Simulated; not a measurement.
# Hf2CS2 MXene monolayer in a perpendicular field

Aim: how the Hf2CS2 MXene monolayer screens a field along its normal, and what the field does to its bands. A positive field points along +c.

Method: plane-wave DFT, PBE-D3(BJ), built-in PAW.

**1. The starting structure**

The cell holds 5 atoms: 2 S, 2 Hf and 1 C. Cell: a = 3.289 Å, b = 3.289 Å, c = 43.420 Å, α = 90.0°, β = 90.0°, γ = 120.0°. Vacuum lies along c.

**2. Relaxation**

The starting cell is a guess, so the in-plane lattice and the atoms are relaxed first, with the slab cut off from its images along the normal.

Contents of input.yaml:

```yaml
crystal:
  lattice:
    - [3.289, 0.0, 0.0]
    - [-1.6445, 2.848357553, 0.0]
    - [0.0, 0.0, 43.4202985289]
  atoms:
    - { symbol: S, position: [0.3333333333, 0.6666666667, 0.428371076] }
    - { symbol: Hf, position: [0.6666666667, 0.3333333333, 0.4701118643] }
    - { symbol: C, position: [0.0, 0.0, 0.5] }
    - { symbol: Hf, position: [0.3333333333, 0.6666666667, 0.5298881357] }
    - { symbol: S, position: [0.6666666667, 0.3333333333, 0.571628924] }
  periodic: [true, true, false]
kpoints:
  mp_grid: { grid: [12, 12, 1] }
hamiltonian:
  xc: pbe
  dispersion: d3bj
scf:
  occupations: { method: fermi_dirac, width: 0.05 }
  convergence: { dr2_threshold: 1.0e-09 }
relax:
  f_tol: 0.004
  max_steps: 90
  cell: {}
output:
  write_potential: true
  write_density: true
  volumetric_format: npy
```

Launch:

```bash
$ dft run input.yaml --threads 2 --pin off --max-ram 3072MiB --backend cpu --events-out ev --progress --plain --runs-dir out
```

Numbers of over 12 decimals in the logs are rounded to 6 here.

Output:

```text
Warning: relax.cell: scf.convergence.dr2_threshold = 1e-9 eV is looser than the 1.90043192953e-10 eV advised for a relaxation that steers and ends on the stress (1e-10 eV for each atom of the cell: 5, times the square of relax.cell.stress_2d_tol = 0.05 N/m over 16.2 Å (the atoms' height at the walk's start and 5 Å past either face), 3.083e-2 GPa, over a crystal's default 0.05). What an SCF threshold leaves in a stress goes as its square root, and in the free energy as the threshold itself, and one threshold admits the most on a small cell: [figures from the program's tests cut] Set scf.convergence.dr2_threshold to 1.90043192953e-10 eV or tighter. [rest of the remark cut]
Engine: dft, aarch64-unknown-linux-gnu
Pseudopotentials: kind: paw
Pseudopotential: S, paw, valence charge 6, recommended cutoff 420 eV (normal), S.paw
Pseudopotential: Hf, paw, valence charge 26, recommended cutoff 420 eV (normal), Hf.paw
Pseudopotential: C, paw, valence charge 4, recommended cutoff 420 eV (normal), C.paw
Functional definition: PBE
  parameter kappa = 0.804
  parameter beta = 0.066725
  exchange = pbe_x(kappa = kappa, mu = beta*pi^2/3)
  correlation = pbe_c(beta = beta)
Crystal: 5 atoms, lattice volume = 406.772 Å³
Basis set: ecut = 420 eV, 8101 PW (Γ), exchange–correlation on 48×48×600 points (8 copies of the dense FFT grid, shifted against one another)
Bands: 41, of which v1, the nominal top of the filled ones, is band 34 counted from 1 (33 counted from 0)
Symmetry: 12 space group operations
Space group: P-3m1 (ITA 164), of the structure as read, at distance tolerance 7.4e-5 Å
k-points: 19 of 144
Non-local potential: S, projectors of the file, l = 0: 2, l = 1: 2, l = 2: 2
Non-local potential: Hf, projectors of the file, l = 0: 3, l = 1: 2, l = 2: 2, l = 3: 3
Non-local potential: C, projectors of the file, l = 0: 2, l = 1: 2, l = 2: 1
PAW form: soft (Blöchl's): semilocal exchange-correlation on the pseudo side does not see the compensation charge
PAW one-centre angular grid: S, 110 points (default); XC on 64 Gauss nodes
PAW one-centre angular grid: Hf, 590 points (default); XC on 64 Gauss nodes
PAW one-centre angular grid: C, 110 points (default); XC on 64 Gauss nodes
Initial density: superposition of atomic densities (neutral atoms: chi_scale 0, normalization atom), corrected by the library's trained network
Initial wavefunctions: pseudopotential atomic-orbital guess
Functional: x = pbe(κ = 0.804, μ = 0.219515), c = pbe(β = 0.066725)
SCF iter   1: F=—  HF=-33504.694901 eV  |F-HF|=—  |Δ(HF+E_count)|=         —  Δρ=1.95e-3  dr2=4.71e-2  ethr=1.77e-3  ⟨swp⟩=13.8  Hψ=5063  notcnv=0  defer=7
preconditioner: auto → LDOS  [insulator: Δε(μ)=0.166 eV  Ē_g=16.152 eV  σ=0.050 eV  W_gap=0.51  n_scr=26 (ndim 8)  ℏωp=14.7 eV  f_vac=0.777  D(μ)=2.20/eV (n_scr^D=12)  ε∞_Penn≈1.8  β→1.0]
SCF iter   2: F=—  HF=-33504.693447 eV  |F-HF|=—  |Δ(HF+E_count)|=   1.45e-3  Δρ=1.40e-3  dr2=1.02e-2  ethr=6.93e-5  ⟨swp⟩=3.7  Hψ=2137  notcnv=0  defer=29
SCF iter   3: F=—  HF=-33504.691607 eV  |F-HF|=—  |Δ(HF+E_count)|=   1.84e-3  Δρ=4.65e-4  dr2=1.82e-3  ethr=1.50e-5  ⟨swp⟩=3.2  Hψ=1920  notcnv=0  defer=29
SCF iter   4: F=—  HF=-33504.691218 eV  |F-HF|=—  |Δ(HF+E_count)|=   3.90e-4  Δρ=1.20e-4  dr2=1.20e-4  ethr=2.67e-6  ⟨swp⟩=3.8  Hψ=1990  notcnv=0  defer=29
SCF iter   5: F=—  HF=-33504.691212 eV  |F-HF|=—  |Δ(HF+E_count)|=   5.84e-6  Δρ=3.31e-5  dr2=3.97e-6  ethr=1.77e-7  ⟨swp⟩=2.8  Hψ=1657  notcnv=0  defer=29
SCF iter   6: F=—  HF=-33504.690955 eV  |F-HF|=—  |Δ(HF+E_count)|=   2.56e-4  Δρ=1.36e-5  dr2=5.62e-7  ethr=5.84e-9  ⟨swp⟩=4.0  Hψ=2242  notcnv=0  defer=29
SCF iter   7: F=—  HF=-33504.690956 eV  |F-HF|=—  |Δ(HF+E_count)|=   1.13e-6  Δρ=4.29e-6  dr2=6.27e-8  ethr=8.27e-10  ⟨swp⟩=3.2  Hψ=1800  notcnv=0  defer=29
SCF iter   8: F=—  HF=-33504.690957 eV  |F-HF|=—  |Δ(HF+E_count)|=   2.10e-7  Δρ=1.13e-6  dr2=3.48e-9  ethr=9.22e-11  ⟨swp⟩=3.6  Hψ=1892  notcnv=0  defer=29
SCF iter   9: F=-33504.690957 eV  HF=-33504.690957 eV  |F-HF|=7.12e-9  |Δ(HF+E_count)|=   6.57e-8  Δρ=1.92e-7  dr2=2.59e-10  ethr=1.47e-12  ⟨swp⟩=14.1  Hψ=8229  notcnv=0
SCF 1 converged in 9 iterations: F = -33504.690957 eV  dr2 = 2.59e-10
  greatest PAW one-centre occupation: 0.998 electrons in one spin orbital (limit 2), on the Hf atom at site 3 (counted from 0), in its partial waves of l = 0
relax step   1: F+E_penalty+E_count = -33504.69095675 eV  Δ(F+E_penalty+E_count) = +0.000e0 eV  max|allowed force component| = 1.945e0 eV/Å  Δτ_max = 0.0000 Å  P = +3.921 N/m  Ω = 406.772 Å³  fix = [c, alpha, beta]  reactions: c +0.000 N/m  (9 SCF iters, accepted)
Crystal: 5 atoms, lattice volume = 416.742 Å³
Basis set: ecut = 420 eV, 8257 PW (Γ), exchange–correlation on 48×48×600 points (8 copies of the dense FFT grid, shifted against one another)
Initial density: handed on by an earlier stage of this run
Initial wavefunctions: those handed on with the density
iter 1 solved again at ethr=3.13e-4 eV; its pass at ethr=3.10e-3 eV (dr2=2.13e-1 eV) is discarded
SCF iter   1: F=—  HF=-33505.208275 eV  |F-HF|=—  |Δ(HF+E_count)|=         —  Δρ=5.74e-3  dr2=2.34e-1  ethr=3.13e-4  ⟨swp⟩=3.5  Hψ=5965  notcnv=0
preconditioner: auto → LDOS  [insulator: Δε(μ)=0.148 eV  Ē_g=16.348 eV  σ=0.050 eV  W_gap=0.62  n_scr=26 (ndim 8)  ℏωp=14.6 eV  f_vac=0.788  D(μ)=0.63/eV (n_scr^D=6)  ε∞_Penn≈1.8  β→1.0]
SCF iter   2: F=—  HF=-33505.272072 eV  |F-HF|=—  |Δ(HF+E_count)|=   6.38e-2  Δρ=6.60e-3  dr2=5.32e-1  ethr=3.13e-4  ⟨swp⟩=5.3  Hψ=1859  notcnv=0
SCF iter   3: F=—  HF=-33505.152547 eV  |F-HF|=—  |Δ(HF+E_count)|=   1.20e-1  Δρ=1.51e-3  dr2=1.78e-2  ethr=3.13e-4  ⟨swp⟩=4.5  Hψ=1750  notcnv=0  defer=18
SCF iter   4: F=—  HF=-33505.148953 eV  |F-HF|=—  |Δ(HF+E_count)|=   3.59e-3  Δρ=4.60e-4  dr2=9.11e-4  ethr=2.62e-5  ⟨swp⟩=3.3  Hψ=1926  notcnv=0  defer=27
SCF iter   5: F=—  HF=-33505.149019 eV  |F-HF|=—  |Δ(HF+E_count)|=   6.63e-5  Δρ=1.13e-4  dr2=5.45e-5  ethr=1.34e-6  ⟨swp⟩=3.1  Hψ=1637  notcnv=0  defer=27
SCF iter   6: F=—  HF=-33505.149012 eV  |F-HF|=—  |Δ(HF+E_count)|=   7.19e-6  Δρ=3.58e-5  dr2=4.74e-6  ethr=8.01e-8  ⟨swp⟩=3.6  Hψ=1889  notcnv=0  defer=27
SCF iter   7: F=—  HF=-33505.148817 eV  |F-HF|=—  |Δ(HF+E_count)|=   1.94e-4  Δρ=8.46e-6  dr2=1.61e-7  ethr=6.97e-9  ⟨swp⟩=3.2  Hψ=1813  notcnv=0  defer=27
SCF iter   8: F=—  HF=-33505.148818 eV  |F-HF|=—  |Δ(HF+E_count)|=   2.13e-7  Δρ=3.31e-6  dr2=3.44e-8  ethr=2.36e-10  ⟨swp⟩=3.2  Hψ=1973  notcnv=0  defer=27
SCF iter   9: F=—  HF=-33505.148818 eV  |F-HF|=—  |Δ(HF+E_count)|=   5.91e-8  Δρ=9.21e-7  dr2=2.18e-9  ethr=5.06e-11  ⟨swp⟩=2.9  Hψ=1602  notcnv=0  defer=27
[...]
SCF iter   4: F=—  HF=-33504.961988 eV  |F-HF|=—  |Δ(HF+E_count)|=   1.58e-3  Δρ=1.79e-4  dr2=1.36e-4  ethr=1.10e-5  ⟨swp⟩=3.3  Hψ=1738  notcnv=0
SCF iter   5: F=—  HF=-33504.961968 eV  |F-HF|=—  |Δ(HF+E_count)|=   2.03e-5  Δρ=6.35e-5  dr2=2.11e-5  ethr=2.00e-7  ⟨swp⟩=3.6  Hψ=2013  notcnv=0
SCF iter   6: F=—  HF=-33504.961948 eV  |F-HF|=—  |Δ(HF+E_count)|=   1.94e-5  Δρ=1.90e-5  dr2=9.49e-7  ethr=3.10e-8  ⟨swp⟩=2.9  Hψ=1676  notcnv=0
SCF iter   7: F=—  HF=-33504.961755 eV  |F-HF|=—  |Δ(HF+E_count)|=   1.93e-4  Δρ=6.08e-6  dr2=1.03e-7  ethr=1.40e-9  ⟨swp⟩=3.7  Hψ=1950  notcnv=0
SCF iter   8: F=—  HF=-33504.961756 eV  |F-HF|=—  |Δ(HF+E_count)|=   6.79e-7  Δρ=1.72e-6  dr2=6.14e-9  ethr=1.51e-10  ⟨swp⟩=2.8  Hψ=1680  notcnv=0
SCF iter   9: F=-33504.961756 eV  HF=-33504.961756 eV  |F-HF|=2.44e-8  |Δ(HF+E_count)|=   1.61e-7  Δρ=3.77e-7  dr2=3.42e-10  ethr=1.47e-12  ⟨swp⟩=13.3  Hψ=7536  notcnv=0
SCF 3 converged in 9 iterations: F = -33504.961756 eV  dr2 = 3.42e-10
relax step   3: F+E_penalty+E_count = -33504.96175632 eV  Δ(F+E_penalty+E_count) = +1.871e-1 eV  max|allowed force component| = 1.961e0 eV/Å  Δτ_max = 0.1941 Å  P = -1.974 N/m  Ω = 455.304 Å³  energy of the carried Pulay correction = -5.472e-3 eV  fix = [c, alpha, beta]  (9 SCF iters, rejected (line search))
[...]
relax step   4: F+E_penalty+E_count = -33505.26439084 eV  Δ(F+E_penalty+E_count) = -1.156e-1 eV  max|allowed force component| = 1.151e-1 eV/Å  Δτ_max = 0.0427 Å  P = +0.113 N/m  Ω = 436.452 Å³  energy of the carried Pulay correction = -3.421e-3 eV  fix = [c, alpha, beta]  reactions: c +0.000 N/m  (10 SCF iters, accepted)
[...]
relax step   5: F+E_penalty+E_count = -33505.26487420 eV  Δ(F+E_penalty+E_count) = -4.834e-4 eV  max|allowed force component| = 2.270e-2 eV/Å  Δτ_max = 0.0054 Å  P = +0.006 N/m  Ω = 437.043 Å³  energy of the carried Pulay correction = -3.487e-3 eV  fix = [c, alpha, beta]  reactions: c +0.000 N/m  (8 SCF iters, accepted)
[...]
relax step   6: F+E_penalty+E_count = -33505.26489629 eV  Δ(F+E_penalty+E_count) = -2.209e-5 eV  max|allowed force component| = 1.692e-4 eV/Å  Δτ_max = 0.0009 Å  P = +0.002 N/m  Ω = 437.019 Å³  energy of the carried Pulay correction = -3.484e-3 eV  fix = [c, alpha, beta]  reactions: c +0.000 N/m  (6 SCF iters, accepted)
[...]
relax step   7: F+E_penalty+E_count = -33505.26948461 eV  Δ(F+E_penalty+E_count) = -4.588e-3 eV  max|allowed force component| = 1.126e-3 eV/Å  Δτ_max = 0.0000 Å  P = +0.052 N/m  Ω = 437.019 Å³  fix = [c, alpha, beta]  reactions: c +0.000 N/m  stress off target by 5.19e-2 N/m on what of the cell is left free  SCF on the basis re-selected at this cell (its energy is not comparable with the rows above)  (7 SCF iters)
[...]
relax step   8: F+E_penalty+E_count = -33505.26947513 eV  Δ(F+E_penalty+E_count) = +9.489e-6 eV  max|allowed force component| = 1.028e-4 eV/Å  Δτ_max = 0.0005 Å  P = +0.008 N/m  Ω = 437.192 Å³  energy of the carried Pulay correction = -1.745e-5 eV  fix = [c, alpha, beta]  reactions: c +0.000 N/m  (6 SCF iters, accepted)
iter 1 solved again at ethr=2.03e-7 eV; its pass at ethr=3.10e-3 eV (dr2=1.38e-4 eV) is discarded
SCF iter   1: F=—  HF=-33505.269648 eV  |F-HF|=—  |Δ(HF+E_count)|=         —  Δρ=1.60e-6  dr2=1.71e-8  ethr=2.03e-7  ⟨swp⟩=6.4  Hψ=8961  notcnv=0
eigensolver tolerance schedule: the retry pair's looser diagonalisation over-reported the residual by 8071.87 of it (diagonalisation noise at 1.12 of the residual, at the tolerance the schedule requests for it); recorded, not acted on — ethr = c·dr2/N_el stays at c = 1.0e-1
SCF iter   2: F=—  HF=-33505.269489 eV  |F-HF|=—  |Δ(HF+E_count)|=   1.59e-4  Δρ=3.59e-6  dr2=1.46e-7  ethr=2.52e-11  ⟨swp⟩=6.3  Hψ=3565  notcnv=0
SCF iter   3: F=—  HF=-33505.269489 eV  |F-HF|=—  |Δ(HF+E_count)|=   2.54e-8  Δρ=1.10e-6  dr2=7.28e-9  ethr=2.52e-11  ⟨swp⟩=3.7  Hψ=1915  notcnv=0
SCF iter   4: F=—  HF=-33505.269489 eV  |F-HF|=—  |Δ(HF+E_count)|=   2.56e-8  Δρ=7.74e-7  dr2=4.49e-9  ethr=1.07e-11  ⟨swp⟩=1.5  Hψ=967  notcnv=0
SCF iter   5: F=-33505.269489 eV  HF=-33505.269489 eV  |F-HF|=7.44e-9  |Δ(HF+E_count)|=   1.63e-8  Δρ=3.43e-7  dr2=7.23e-10  ethr=1.47e-12  ⟨swp⟩=15.2  Hψ=7771  notcnv=0
SCF 9 converged in 5 iterations: F = -33505.269489 eV  dr2 = 7.23e-10
relax step   9: F+E_penalty+E_count = -33505.26948888 eV  Δ(F+E_penalty+E_count) = -1.375e-5 eV  max|allowed force component| = 1.059e-4 eV/Å  Δτ_max = 0.0000 Å  P = +0.008 N/m  Ω = 437.192 Å³  fix = [c, alpha, beta]  reactions: c +0.000 N/m  stress off target by 8.15e-3 N/m on what of the cell is left free  SCF on the basis re-selected at this cell (its energy is not comparable with the rows above)  (5 SCF iters)
basis re-selected at this cell: Δ(F+E_penalty+E_count) = -1.375e-5 eV, ΔP = +0.000 N/m vs the last step (what re-selecting the basis moved, of the pressure what is left beyond the Pulay correction that the steps carried, after the strain that the cell walked since its last selection, with what the two solves' SCF thresholds leave and, on support functions, any second-order correction that the steps lacked; it is no m [...]
SCF converged after 5 iterations
Free energy (F): -33505.269489 eV
Harris-Foulkes:  -33505.269489 eV  (|F-HF|=7.44e-9)
Internal energy: -33505.264958 eV  (E = F + TS)
E sigma→0 (E₀):  -33505.267224 eV
Entropy (-TS):   -0.004531 eV (-0.906 meV/atom)
Fermi energy:    -6.227585 eV
--- Per-component energies (eV) ---
  E_band       = -1460.117206
  E_kinetic    = 1146.571798
  E_local      = -379615.204583  (includes V_loc(G=0)·N_el)
  E_nonlocal   = -2403.714338
  E_hartree    = 188674.730942
  E_xc         = -843.243765
  E_vxc        = -768.046603  (∫ρ·V_xc dr)
  E_paw        = -15154.342063  (= ΣΔE_a)
  E_vpaw       = 2830.822078  (= ΣTr[D̂ρ^β])
  E_aug_tail   = 0.000007  (compensation charges beyond the density's cutoff)
  E_ewald      = 174691.337600
  E_disp       = -1.400555  (pairwise vdW)
  E_smearing   = -0.004531  (= −TS)
  E_closure    = -0.000000  (closes the sum)
  Σ components = -33505.269489   (vs F -33505.269489, Δ=0.00e0)
--- Forces (eV/Å), atoms counted from 1 ---
  atom   1  S      0.00000000     0.00000000    -0.00006115
  atom   2  Hf    -0.00000000    -0.00000000    -0.00010594
  atom   3  C      0.00000000     0.00000000     0.00000000
  atom   4  Hf     0.00000000     0.00000000     0.00010594
  atom   5  S     -0.00000000    -0.00000000     0.00006115
  max |Σ_I F_I| component: 2.31e-18 eV/Å
--- 2D stress c σ (N/m, compression-positive) ---
        0.008150      -0.000000      -0.000000
       -0.000000       0.008150      -0.000000
       -0.000000      -0.000000       0.000000
  P = ½ c Tr σ = 0.0081 N/m
--- Band table (eV; the first three rows and the last of 19) ---
  k-point 0: bands = [... 30 lower, -7.3753, -6.7586, -5.6517, -5.6517, -4.5138, -4.5138, -4.2560, -2.6836, ... 3 higher]
  k-point 1: bands = [... 30 lower, -7.3839, -6.5450, -6.3871, -6.0133, -4.6201, -4.1610, -3.9472, -2.7335, ... 3 higher]
  k-point 2: bands = [... 30 lower, -7.6564, -7.4441, -6.5847, -6.5096, -5.1216, -3.6519, -3.4383, -2.8073, ... 3 higher]
  k-point 18: bands = [... 30 lower, -8.5932, -8.3212, -8.2644, -8.2644, -3.2107, -3.2107, -3.1630, -1.4165, ... 3 higher]
  the weakly bound empty levels are not read free of the cell's end (no_gap_told)
--- Relaxed structure (7 steps of the walk, 6 accepted, 2 SCFs on fresh bases) ---
  F+E_penalty+E_count = -33505.26948888 eV   max|allowed force component| = 1.059e-4 eV/Å   (the final SCF, on the basis selected at the relaxed cell)
  cell:  # Å, volume = 437.1923 Å³
    - [3.409766, 0, 0]
    - [-1.704883, 2.952944, 0]
    - [0, 0, 43.4202985289]
  atoms:
    - { symbol: S, position: [0.333333, 0.666667, 0.433726] }
    - { symbol: Hf, position: [0.666667, 0.333333, 0.469656] }
    - { symbol: C, position: [0, 0, 0.5] }
    - { symbol: Hf, position: [0.333333, 0.666667, 0.530344] }
    - { symbol: S, position: [0.666667, 0.333333, 0.566274] }
```

Wall time 1.9 min (2 threads of Arm Neoverse V2, shared host); peak memory 0.8 GiB; 3.7 min of CPU time.

Step by step:

| step | energy less that of the first step (eV) | largest force component (eV/Å) | volume (Å³) |
| --- | --- | --- | --- |
| 1 | 0.0000 | 1.9453 | 406.77 |
| 2 | -0.4579 | 0.9512 | 416.74 |
| 3 | -0.2708 | 1.9610 | 455.30 |
| 4 | -0.5734 | 0.1151 | 436.45 |
| 5 | -0.5739 | 0.0227 | 437.04 |
| 6 | -0.5739 | 0.0002 | 437.02 |
| 7* | -0.5785 | 0.0011 | 437.02 |
| 8 | -0.5785 | 0.0001 | 437.19 |
| 9* | -0.5785 | 0.0001 | 437.19 |

Relaxation steps marked * repeat the geometry before them on a plane-wave basis chosen anew for their cell, so energy and pressure can jump there. Relaxation step 3 was tried and not accepted.

The run keeps the 12 symmetry operations that it works with, so distortions that break them were not tested.

| cell as run | before | after | change |
| --- | --- | --- | --- |
| a (Å) | 3.289 | 3.410 | +3.7 % |
| b (Å) | 3.289 | 3.410 | +3.7 % |

The atoms that moved most (Å, along periodic axes as changes of fractional coordinates times the final cell, across vacuum about the mean position):

| atom | dx | dy | dz | length |
| --- | --- | --- | --- | --- |
| S5 | 0.000 | 0.000 | -0.233 | 0.233 |
| S1 | 0.000 | 0.000 | 0.233 | 0.233 |
| Hf4 | 0.000 | 0.000 | 0.020 | 0.020 |
| Hf2 | 0.000 | 0.000 | -0.020 | 0.020 |

The relaxed structure:

```cif
data_structure
_symmetry_space_group_name_H-M 'P 1'
_symmetry_Int_Tables_number 1
_cell_length_a 3.4098
_cell_length_b 3.4098
_cell_length_c 43.4203
_cell_angle_alpha 90.000
_cell_angle_beta 90.000
_cell_angle_gamma 120.000
_cell_volume 437.19
loop_
_atom_site_label
_atom_site_type_symbol
_atom_site_fract_x
_atom_site_fract_y
_atom_site_fract_z
_atom_site_occupancy
S1 S 0.33333 0.66667 0.43373 1
Hf2 Hf 0.66667 0.33333 0.46966 1
C3 C 0.00000 0.00000 0.50000 1
Hf4 Hf 0.33333 0.66667 0.53034 1
S5 S 0.66667 0.33333 0.56627 1
```

Numbers from this step:

| Item | Value |
| --- | --- |
| energy at zero smearing | -33505.2672 eV |

The lattice constant a goes from 3.289 to 3.410 Å.

[end of part 1 of 2]

[Logs are printed without paths, hosts, clocks, repeated set-up lines and the standing remarks that a program may print on its own settings, such as how far it seeks lower states.]

[Hosts, paths, dates, database ids (printed as entryN), source tags and the programs' standing remarks are cut or masked in the printed files.]

[Maps of the electrostatic potential energy from the program leave out the sawtooth potential of an applied field or a dipole correction, so their vacuum need not be flat; planar profiles and work functions include it.]
